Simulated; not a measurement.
# Photoemission of amorphous In2O3, part 2 of 7

Aim: make a small model of amorphous In2O3 and see how disorder spreads its core levels and valence spectrum. Spin–orbit coupling is left out of the bands throughout.

DFT, PBE, plane-wave PAW, scalar-relativistic; PAW set soft_1.

So far: Set-up; Relaxing the atoms.

## 3. Dynamics at 3000 K

A short run with the thermostat set to 3000 K, starting from rest and too brief to equilibrate, lets the random network rearrange; the cutoff and mesh are cut down, since only a plausible structure is wanted. It starts from the last accepted geometry of the run before, which hadn't met its force target.

File input.yaml:

```yaml
crystal:
  lattice:
    - [7.9594452596, 0.0, 0.0]
    - [0.0, 7.9594452596, 0.0]
    - [0.0, 0.0, 7.9594452596]
  atoms:
    - { symbol: In, position: [0.54885232, 0.3590553, 0.21108305] }
    - { symbol: In, position: [0.32978027, 0.87346979, 0.58396733] }
    - { symbol: In, position: [-0.01078203, 0.91914936, 0.91437616] }
    - { symbol: In, position: [0.72032105, 0.02294469, 0.30872265] }
    - { symbol: In, position: [0.90176712, 0.35793324, 0.7941963] }
    - { symbol: In, position: [0.8288888, 0.61421102, 0.17188861] }
    - { symbol: In, position: [0.34698323, 0.22232002, 0.88680326] }
    - { symbol: In, position: [0.31934776, 0.92906676, 0.1888207] }
    - { symbol: In, position: [0.27629338, 0.59215358, 0.89289326] }
    - { symbol: In, position: [0.25130357, 0.45192245, 0.48834119] }
    - { symbol: In, position: [0.90554816, 0.87924984, 0.54793731] }
    - { symbol: In, position: [0.07294918, 0.29363391, 0.20282682] }
    - { symbol: In, position: [0.62111678, 0.93930039, 0.89570463] }
    - { symbol: In, position: [0.66684873, 0.55005052, 0.61856874] }
    - { symbol: O, position: [0.00510186, 0.49535889, 0.02049515] }
    - { symbol: O, position: [0.12440251, 0.04563785, 0.51630344] }
    - { symbol: O, position: [0.15516948, 0.08707843, 0.02582517] }
    - { symbol: O, position: [0.40787265, 0.62264905, 0.63004014] }
    - { symbol: O, position: [0.30779331, 0.39375634, 0.10112991] }
    - { symbol: O, position: [0.11446489, 1.05277789, 0.3304567] }
    - { symbol: O, position: [0.81107223, 0.27416873, 0.27028982] }
    - { symbol: O, position: [0.63713033, 0.57677424, 0.34650405] }
    - { symbol: O, position: [0.13291517, 0.78105104, 0.75244716] }
    - { symbol: O, position: [0.77298716, 0.76524165, 0.75417279] }
    - { symbol: O, position: [0.19628617, 0.70490478, 0.35122862] }
    - { symbol: O, position: [0.83740421, 0.09884809, 0.80123109] }
    - { symbol: O, position: [0.80694405, 0.86447042, 0.09900602] }
    - { symbol: O, position: [0.17632887, 0.38027726, 0.74461873] }
    - { symbol: O, position: [0.47370362, -0.03228253, 0.39074193] }
    - { symbol: O, position: [0.01416154, 0.66412493, 0.3865993] }
    - { symbol: O, position: [0.45298308, 0.05241634, 0.73041372] }
    - { symbol: O, position: [0.52827865, 0.11084139, 0.08891537] }
    - { symbol: O, position: [0.66776475, 0.43906263, 0.98451095] }
    - { symbol: O, position: [0.42536331, 0.77252205, 0.00954916] }
    - { symbol: O, position: [0.53433598, 0.44184888, 0.85263166] }
kpoints:
  mp_grid: { grid: [1, 1, 1] }
scf:
  occupations: { method: fermi_dirac, width: 0.1 }
  n_extra_bands: 23
hamiltonian:
  xc: pbe
  pseudopotentials: { kind: paw, paw: { folder: soft_1 } }
output:
  forces: true
basis:
  ecutwfc: 320
md:
  timestep: 1.5
  n_steps: 495
  ensemble: nvt_langevin
  temperature: 3000
  seed: 1
```

Launch:

```bash
$ dft run input.yaml --threads 8 --pin off --max-ram 23552MiB --backend cpu --events-out ev --progress --plain --runs-dir out
```

Numbers of over 12 decimals in the logs are rounded to 6 here.

What it wrote:

```text
Warning: md: disabling space-group detection — thermal motion breaks the input geometry's symmetry, so no spatial operation reduces the k-mesh or symmetrises the density; time reversal is kept, so that k and −k are solved as one point where they differ and the mesh holds both, and exact exchange and, on two spinor components, a DFT+U term hold to it where the run has them: on two components no moment then forms, and  [...]
[...]
Crystal: 35 atoms, lattice volume = 504.253 Å³
Basis set: ecut = 320 eV, 6619 PW (Γ), exchange–correlation on 96×96×96 points (8 copies of the dense FFT grid, shifted against one another)
Bands: 177, of which v1, the nominal top of the filled ones, is band 154 counted from 1 (153 counted from 0)
Symmetry: 1 space group operations
k-points: 1
[...]
SCF iter   1: F=—  HF=-90282.441413 eV  |F-HF|=—  |Δ(HF+E_count)|=         —  Δρ=9.47e-2  dr2=5.90e1  ethr=3.10e-3  ⟨swp⟩=6.0  Hψ=631  notcnv=0
[...]
SCF iter  16: F=-90269.678473 eV  HF=-90269.678473 eV  |F-HF|=1.27e-9  |Δ(HF+E_count)|=   2.10e-8  Δρ=1.78e-6  dr2=1.73e-8  ethr=1.14e-11  ⟨swp⟩=2.0  Hψ=653  notcnv=0
SCF 1 converged in 16 iterations: F = -90269.678473 eV  dr2 = 1.73e-8
[...]
md step     0: t =     0.00 fs  T =     0.0 K  F+E_penalty+E_count = -90269.67847256 eV  E_kin = 0.000000 eV  (16 SCF iters)
[...]
SCF iter   8: F=-90269.681289 eV  HF=-90269.681289 eV  |F-HF|=1.12e-9  |Δ(HF+E_count)|=   7.64e-9  Δρ=8.07e-7  dr2=4.11e-9  ethr=1.14e-11  ⟨swp⟩=4.0  Hψ=503  notcnv=0
SCF 2 converged in 8 iterations: F = -90269.681289 eV  dr2 = 4.11e-9
md step     1: t =     1.50 fs  T =    89.9 K  F+E_penalty+E_count = -90269.68128856 eV  E_kin = 0.406795 eV  (8 SCF iters)
[...]
SCF iter   8: F=-90269.680067 eV  HF=-90269.680067 eV  |F-HF|=9.11e-9  |Δ(HF+E_count)|=   4.10e-8  Δρ=2.54e-6  dr2=3.45e-8  ethr=1.14e-11  ⟨swp⟩=2.0  Hψ=664  notcnv=0
SCF 3 converged in 8 iterations: F = -90269.680067 eV  dr2 = 3.45e-8
md step     2: t =     3.00 fs  T =   192.5 K  F+E_penalty+E_count = -90269.68006680 eV  E_kin = 0.871071 eV  (8 SCF iters)
[... from here on, the SCF cycles and remarks between the steps are left out ...]
md step     3: t =     4.50 fs  T =   290.7 K  F+E_penalty+E_count = -90269.66533050 eV  E_kin = 1.315283 eV  (9 SCF iters)
md step     4: t =     6.00 fs  T =   358.3 K  F+E_penalty+E_count = -90269.63538447 eV  E_kin = 1.620818 eV  (9 SCF iters)
md step     5: t =     7.50 fs  T =   363.7 K  F+E_penalty+E_count = -90269.59483691 eV  E_kin = 1.645444 eV  (8 SCF iters)
md step     6: t =     9.00 fs  T =   478.0 K  F+E_penalty+E_count = -90269.53646235 eV  E_kin = 2.162609 eV  (8 SCF iters)
md step     7: t =    10.50 fs  T =   536.5 K  F+E_penalty+E_count = -90269.44866905 eV  E_kin = 2.427242 eV  (8 SCF iters)
md step     8: t =    12.00 fs  T =   573.8 K  F+E_penalty+E_count = -90269.33901976 eV  E_kin = 2.596006 eV  (8 SCF iters)
md step     9: t =    13.50 fs  T =   606.1 K  F+E_penalty+E_count = -90269.21820642 eV  E_kin = 2.742277 eV  (8 SCF iters)
md step    10: t =    15.00 fs  T =   542.4 K  F+E_penalty+E_count = -90269.08801259 eV  E_kin = 2.454075 eV  (9 SCF iters)
md step    11: t =    16.50 fs  T =   545.3 K  F+E_penalty+E_count = -90268.94672443 eV  E_kin = 2.466969 eV  (8 SCF iters)
md step    12: t =    18.00 fs  T =   580.1 K  F+E_penalty+E_count = -90268.78546775 eV  E_kin = 2.624301 eV  (8 SCF iters)
md step    13: t =    19.50 fs  T =   618.1 K  F+E_penalty+E_count = -90268.60737783 eV  E_kin = 2.796396 eV  (8 SCF iters)
md step    14: t =    21.00 fs  T =   618.7 K  F+E_penalty+E_count = -90268.42805268 eV  E_kin = 2.799216 eV  (8 SCF iters)
md step    15: t =    22.50 fs  T =   598.2 K  F+E_penalty+E_count = -90268.26723235 eV  E_kin = 2.706362 eV  (8 SCF iters)
md step    16: t =    24.00 fs  T =   641.9 K  F+E_penalty+E_count = -90268.13475239 eV  E_kin = 2.903879 eV  (8 SCF iters)
md step    17: t =    25.50 fs  T =   687.2 K  F+E_penalty+E_count = -90268.00523189 eV  E_kin = 3.109097 eV  (8 SCF iters)
md step    18: t =    27.00 fs  T =   738.8 K  F+E_penalty+E_count = -90267.87049957 eV  E_kin = 3.342415 eV  (8 SCF iters)
md step    19: t =    28.50 fs  T =   762.7 K  F+E_penalty+E_count = -90267.71364656 eV  E_kin = 3.450676 eV  (8 SCF iters)
md step    20: t =    30.00 fs  T =   773.3 K  F+E_penalty+E_count = -90267.55964019 eV  E_kin = 3.498329 eV  (9 SCF iters)
md step    21: t =    31.50 fs  T =   791.5 K  F+E_penalty+E_count = -90267.43923411 eV  E_kin = 3.580730 eV  (8 SCF iters)
md step    22: t =    33.00 fs  T =   792.8 K  F+E_penalty+E_count = -90267.33666744 eV  E_kin = 3.586697 eV  (8 SCF iters)
md step    23: t =    34.50 fs  T =   922.8 K  F+E_penalty+E_count = -90267.25390377 eV  E_kin = 4.174917 eV  (8 SCF iters)
md step    24: t =    36.00 fs  T =   992.8 K  F+E_penalty+E_count = -90267.18350773 eV  E_kin = 4.491512 eV  (8 SCF iters)
md step    25: t =    37.50 fs  T =  1030.2 K  F+E_penalty+E_count = -90267.13496694 eV  E_kin = 4.660619 eV  (8 SCF iters)
md step    26: t =    39.00 fs  T =  1142.3 K  F+E_penalty+E_count = -90267.08867967 eV  E_kin = 5.167865 eV  (8 SCF iters)
md step    27: t =    40.50 fs  T =  1141.7 K  F+E_penalty+E_count = -90266.99312671 eV  E_kin = 5.165154 eV  (8 SCF iters)
md step    28: t =    42.00 fs  T =  1134.2 K  F+E_penalty+E_count = -90266.85264984 eV  E_kin = 5.131340 eV  (8 SCF iters)
md step    29: t =    43.50 fs  T =  1157.9 K  F+E_penalty+E_count = -90266.69515405 eV  E_kin = 5.238415 eV  (8 SCF iters)
md step    30: t =    45.00 fs  T =  1173.5 K  F+E_penalty+E_count = -90266.50501273 eV  E_kin = 5.309025 eV  (9 SCF iters)
md step    31: t =    46.50 fs  T =  1141.7 K  F+E_penalty+E_count = -90266.31005664 eV  E_kin = 5.165211 eV  (8 SCF iters)
md step    32: t =    48.00 fs  T =  1120.7 K  F+E_penalty+E_count = -90266.13670444 eV  E_kin = 5.070299 eV  (8 SCF iters)
md step    33: t =    49.50 fs  T =  1140.8 K  F+E_penalty+E_count = -90265.96689023 eV  E_kin = 5.160999 eV  (8 SCF iters)
md step    34: t =    51.00 fs  T =  1270.9 K  F+E_penalty+E_count = -90265.82765182 eV  E_kin = 5.749564 eV  (8 SCF iters)
md step    35: t =    52.50 fs  T =  1339.9 K  F+E_penalty+E_count = -90265.71882124 eV  E_kin = 6.061861 eV  (8 SCF iters)
md step    36: t =    54.00 fs  T =  1347.1 K  F+E_penalty+E_count = -90265.62809280 eV  E_kin = 6.094623 eV  (8 SCF iters)
md step    37: t =    55.50 fs  T =  1422.0 K  F+E_penalty+E_count = -90265.56516095 eV  E_kin = 6.433124 eV  (8 SCF iters)
md step    38: t =    57.00 fs  T =  1291.3 K  F+E_penalty+E_count = -90265.53033388 eV  E_kin = 5.841803 eV  (8 SCF iters)
md step    39: t =    58.50 fs  T =  1288.1 K  F+E_penalty+E_count = -90265.50561354 eV  E_kin = 5.827363 eV  (8 SCF iters)
[...]
md step    56: t =    84.00 fs  T =  1357.3 K  F+E_penalty+E_count = -90264.38521891 eV  E_kin = 6.140567 eV  (8 SCF iters)
md step    57: t =    85.50 fs  T =  1301.2 K  F+E_penalty+E_count = -90264.16091021 eV  E_kin = 5.886766 eV  (8 SCF iters)
md step    58: t =    87.00 fs  T =  1215.0 K  F+E_penalty+E_count = -90263.90703184 eV  E_kin = 5.496610 eV  (8 SCF iters)
md step    59: t =    88.50 fs  T =  1185.6 K  F+E_penalty+E_count = -90263.66174302 eV  E_kin = 5.363800 eV  (8 SCF iters)
md step    60: t =    90.00 fs  T =  1095.2 K  F+E_penalty+E_count = -90263.46185975 eV  E_kin = 4.954578 eV  (10 SCF iters)
md step    61: t =    91.50 fs  T =  1158.5 K  F+E_penalty+E_count = -90263.31633344 eV  E_kin = 5.241255 eV  (8 SCF iters)
md step    62: t =    93.00 fs  T =  1190.9 K  F+E_penalty+E_count = -90263.17783921 eV  E_kin = 5.387791 eV  (8 SCF iters)
md step    63: t =    94.50 fs  T =  1188.2 K  F+E_penalty+E_count = -90263.00982022 eV  E_kin = 5.375333 eV  (8 SCF iters)
md step    64: t =    96.00 fs  T =  1298.3 K  F+E_penalty+E_count = -90262.86117465 eV  E_kin = 5.873555 eV  (8 SCF iters)
md step    65: t =    97.50 fs  T =  1374.2 K  F+E_penalty+E_count = -90262.70430691 eV  E_kin = 6.216910 eV  (8 SCF iters)
md step    66: t =    99.00 fs  T =  1427.4 K  F+E_penalty+E_count = -90262.55376777 eV  E_kin = 6.457684 eV  (8 SCF iters)
SCF iter   1: F=—  HF=-90262.416711 eV  |F-HF|=—  |Δ(HF+E_count)|=         —  Δρ=8.48e-4  dr2=1.16e-3  ethr=5.49e-6  ⟨swp⟩=5.0  Hψ=567  notcnv=0  defer=9
[...]
SCF iter   8: F=-90262.416259 eV  HF=-90262.416259 eV  |F-HF|=5.33e-9  |Δ(HF+E_count)|=   1.93e-8  Δρ=1.89e-6  dr2=1.88e-8  ethr=1.14e-11  ⟨swp⟩=4.0  Hψ=540  notcnv=0
SCF 68 converged in 8 iterations: F = -90262.416259 eV  dr2 = 1.88e-8
md step    67: t =   100.50 fs  T =  1419.1 K  F+E_penalty+E_count = -90262.41625908 eV  E_kin = 6.420040 eV  (8 SCF iters)
SCF iter   1: F=—  HF=-90262.273007 eV  |F-HF|=—  |Δ(HF+E_count)|=         —  Δρ=8.71e-4  dr2=9.90e-4  ethr=3.78e-6  ⟨swp⟩=4.0  Hψ=557  notcnv=0  defer=9
[...]
SCF it
```

The job ended after 7.3 min (8 threads of Intel Xeon at 2.60GHz (Ice Lake), shared host; peak memory 0.59 GiB).

In the SCF lines HF is the Harris–Foulkes energy and dr2 the Hartree energy of the density residual, in eV; the loop may stop once dr2 is under the threshold and the program's other checks hold. Hψ counts applications of the Hamiltonian.

The trajectory, sampled:

```csv
time (fs),T (K),potential (meV/atom)
0.0,0,0.0
49.5,1141,106.0
99.0,1427,203.6
148.5,2235,271.3
198.0,2701,295.0
247.5,2275,425.4
297.0,2583,445.0
346.5,2523,436.4
396.0,3023,356.5
445.5,3373,379.5
495.0,3080,321.7
544.5,2583,346.1
594.0,3347,286.2
643.5,2544,281.9
693.0,3076,262.2
742.5,2650,326.1
```

Mean square displacement at the end: In 1.6 Å², O 4.5 Å².

Positions (Å) and forces (eV/Å) at 742.5 fs:

```xyz
35
Lattice="7.959 0.000 0.000 0.000 7.959 0.000 0.000 0.000 7.959" Properties=species:S:1:pos:R:3:forces:R:3 pbc="T T T"
In    2.512    3.547    1.876    2.042    0.602    1.837
In    3.410    8.767    4.735   -0.951    0.437   -0.116
In   -0.549    6.864    6.773    2.420    1.651   -0.304
In    5.194    1.106    1.715   -2.760    1.045    0.580
In    6.922    3.246    7.534   -0.557    0.344   -2.223
In    6.141    5.051    1.861    0.248    0.923   -0.639
In    2.364    1.301    7.853    0.222   -0.555   -3.616
In    2.043    6.800    2.107    0.652   -0.201    2.296
In    2.218    4.591    6.782    3.953    0.568    0.657
In    0.468    3.954    4.418   -0.121   -3.060   -6.786
In    7.046    9.438    4.692    0.117   -4.351    0.667
In   -0.056    1.486    1.760    2.755   -1.894    0.300
In    4.777    6.824    7.659   -1.810   -0.628   -0.416
In    5.056    5.439    4.285   -1.817    0.283    2.421
O    -1.469    5.368   -0.165    1.189    1.631   -0.694
O     1.709    1.546    5.867    0.837    0.130    1.124
O     1.527   -0.579    0.236   -2.151    0.320   -1.132
O     4.310    4.989    6.402   -0.105    2.557    0.154
O     1.708    4.928    3.242    0.869    0.298   -1.407
O     1.294    8.887    3.543   -3.216   -0.396   -1.093
O     6.376    2.252    2.870    1.002   -0.148    0.785
O     5.389    3.555    0.908   -1.873   -2.361    0.020
O     0.434    4.614    6.061   -0.241    4.697    7.960
O     5.378    8.003    5.449    1.074   -0.507   -0.797
O    -0.830    5.271    3.518   -1.197    1.176    1.457
O     6.776    1.189    7.864    2.825   -1.392    0.969
O     5.537    7.073    2.025    0.247   -0.598   -1.461
O     0.953    2.891    8.574   -0.530    1.243   -0.723
O     3.577   -1.053    3.620   -0.888    0.519    0.599
O    -1.317    3.220    5.420   -0.958    0.631    1.032
O     4.549    0.992    7.829   -3.066   -1.615   -2.696
O     2.892    1.387    1.781    1.453    0.958    2.576
O     3.526    3.532    4.919    0.191   -2.059   -2.472
O     2.753    5.306    0.720    0.837   -0.977   -0.144
O     4.176    3.485    3.419   -0.693    0.731    1.285
```

From the last frames. Table of pair distribution g(r) by r; read off at these points:

```csv
r (Å),O–O,O–In,In–In
0.03,0,0,0
0.24,0,0,0
0.38,0,0,0
0.59,0,0,0
0.80,0,0,0
1.01,0,0,0
1.15,0,0,0
1.36,0,0,0
1.57,0,0,0
1.78,0,0.311,0
1.92,0,2.34,0
2.12,0,4.23,0
2.33,0.780,1.89,0
2.40,1.58,0.806,0
2.47,1.12,0.160,0
2.68,0.863,1.40,0.409
2.75,2.07,0.647,1.55
2.89,1.13,0.147,0.528
2.96,1.42,1.40,1.01
3.10,1.63,0.510,1.45
3.17,1.82,0.512,0.439
3.24,0.965,0.607,1.05
3.45,2.06,0.309,1.79
3.66,1.39,0.806,2.09
3.80,0.499,0.663,0.561
4.00,1.14,0.825,1.24
4.21,1.09,0.828,0.704
4.42,1.02,1.44,0.939
4.56,1.10,1.20,0.883
4.77,0.962,0.969,0.936
4.98,0.935,1.43,0.830
5.19,0.946,1.26,0.437
5.33,0.794,0.941,0.673
5.54,1.32,0.863,0.384
```

Beyond half the shortest lattice vector, 4.0 Å, g(r) counts periodic images.

This step gave:

```
free energy             : -90258.2647 eV
energy at zero smearing : -90258.2391 eV
smearing term TS        : 0.05106 eV
Fermi energy            : 8.998 eV
gap by band count       : 0.7462 eV
symmetry operations     : 1
```

(Continued in part 3 of 7.)

[Logs are printed without paths, hosts, clocks, repeated set-up lines and the standing remarks that a program may print on its own settings, such as how far it seeks lower states.]

[Hosts, paths, dates, database ids (printed as entryN), source tags and the programs' standing remarks are cut or masked in the printed files.]

[Maps of the electrostatic potential energy from the program leave out the sawtooth potential of an applied field or a dipole correction, so their vacuum need not be flat; work functions include it.]
